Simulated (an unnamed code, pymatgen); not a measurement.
## ZnNi₃B, a series: strain component xx

Space group Pm-3m (no. 221), a = 3.7622 Å.

```csv
site,atom,x,y,z
1a,Zn,0,0,0
3c,Ni,1/2,1/2,0
1b,B,1/2,1/2,1/2
```

A made-up structure: cell and coordinates come from a PBEsol relaxation of a made-up starting structure.

Calculated pattern (pymatgen): kinematic powder X-ray diffraction, neutral independent atoms without anomalous dispersion, Lorentz-polarisation factor of an unpolarised beam without monochromator, no thermal factor.

Radiation: Cu Kα1 X-rays, λ = 1.54056 Å; lines of intensity 2 or more. The frame has x along a, y in the ab plane and z along c*. The series: strain component xx, fractional coordinates held.

Lines within 0.002° are merged and each list is scaled to its strongest, cut at its first lines and, in the strained lists, at 1. Unstrained pattern:

```csv
2θ (°),d (Å),I,hkl
41.541,2.1721,100.0,111
48.346,1.8811,52.6,200
70.775,1.3301,30.7,220
85.541,1.1343,32.2,311
90.349,1.0860,10.6,222
109.965,0.9405,6.3,400
126.368,0.8631,24.4,331
132.595,0.8412,30.1,420
```

Strain +0.003: cell a = 3.7734 Å, b = 3.7622 Å, c = 3.7622 Å, α = 90.00°, β = 90.00°, γ = 90.00°; space group P4/mmm.

```
 2θ (°)      I  hkl
 41.498  100.0  111
 48.192   17.7  200
 48.346   35.0  020
 70.654   20.5  220
 70.775   10.2  022
 85.282   10.8  311
 85.512   21.4  131
 90.234   10.6  222
109.478    2.1  400
109.965    4.2  040
126.048   16.2  331
126.333    8.1  133
131.975    9.9  420
132.440   10.0  240
132.595   10.0  042
```

Strain +0.015: cell a = 3.8186 Å, b = 3.7622 Å, c = 3.7622 Å, α = 90.00°, β = 90.00°, γ = 90.00°; space group P4/mmm.

```
 2θ (°)      I  hkl
 41.328  100.0  111
 47.587   18.2  200
 48.346   34.6  020
 70.177   20.7  220
 70.775   10.1  022
 84.267   11.0  311
 85.399   21.2  131
 89.785   10.6  222
107.584    2.1  400
109.965    4.2  040
124.809   15.8  331
126.194    8.0  133
129.603    9.4  420
131.834    9.8  240
132.595    9.9  042
```

At strain +0.015, 111 at 41.541° moves to 41.328°; 200 at 48.346° splits into 47.587° (200) and 48.346° (020); 311 at 85.541° splits into 84.267° (311) and 85.399° (131); 220 at 70.775° splits into 70.177° (220) and 70.775° (022). The symmetry falls from Pm-3m to P4/mmm. A line shifts by Δ(2θ) = −2 tan θ Δd/d, more at high angle for equal Δd/d.

**Question.** Another member of the series gives these lines. What strain (same component and sign)?

2θ in degrees (relative intensity): 41.427 (100), 47.938 (18), 48.346 (35), 70.453 (21), 70.775 (10), 84.855 (11), 85.464 (21), 90.045 (11), 108.678 (2.1), 109.965 (4.2), 125.524 (16), 126.274 (8.1), 130.966 (10), 132.184 (10), 132.595 (10)

The line 420 stands at 131.975° for +0.003 and 129.603° for +0.015. Here it is at 130.966°, which interpolates to +0.0081. Strain +0.008; cell a = 3.7922 Å, b = 3.7622 Å, c = 3.7622 Å, α = 90.00°, β = 90.00°, γ = 90.00°.

Wall times in the study that this comes from, which may hold more runs than are used here (ZnNi3B), all on 4 threads of Intel Xeon at 2.60GHz (Ice Lake), shared host:

| program | run | level | atoms | k-mesh | cutoff | runs | wall time |
| --- | --- | --- | --- | --- | --- | --- | --- |
| pymatgen | X-ray powder pattern | – | – | – | – | 4 | 1.3 to 1.4 s each |
| unnamed code | cell relaxation | PBEsol, spin-polarised | 5 | 8×8×8 | 420 eV | 1 | 32 s |

[Logs are printed without paths, hosts, clocks, repeated set-up lines and the standing remarks that a program may print on its own settings, such as how far it seeks lower states.]

[A formula made up here can match a known compound.]
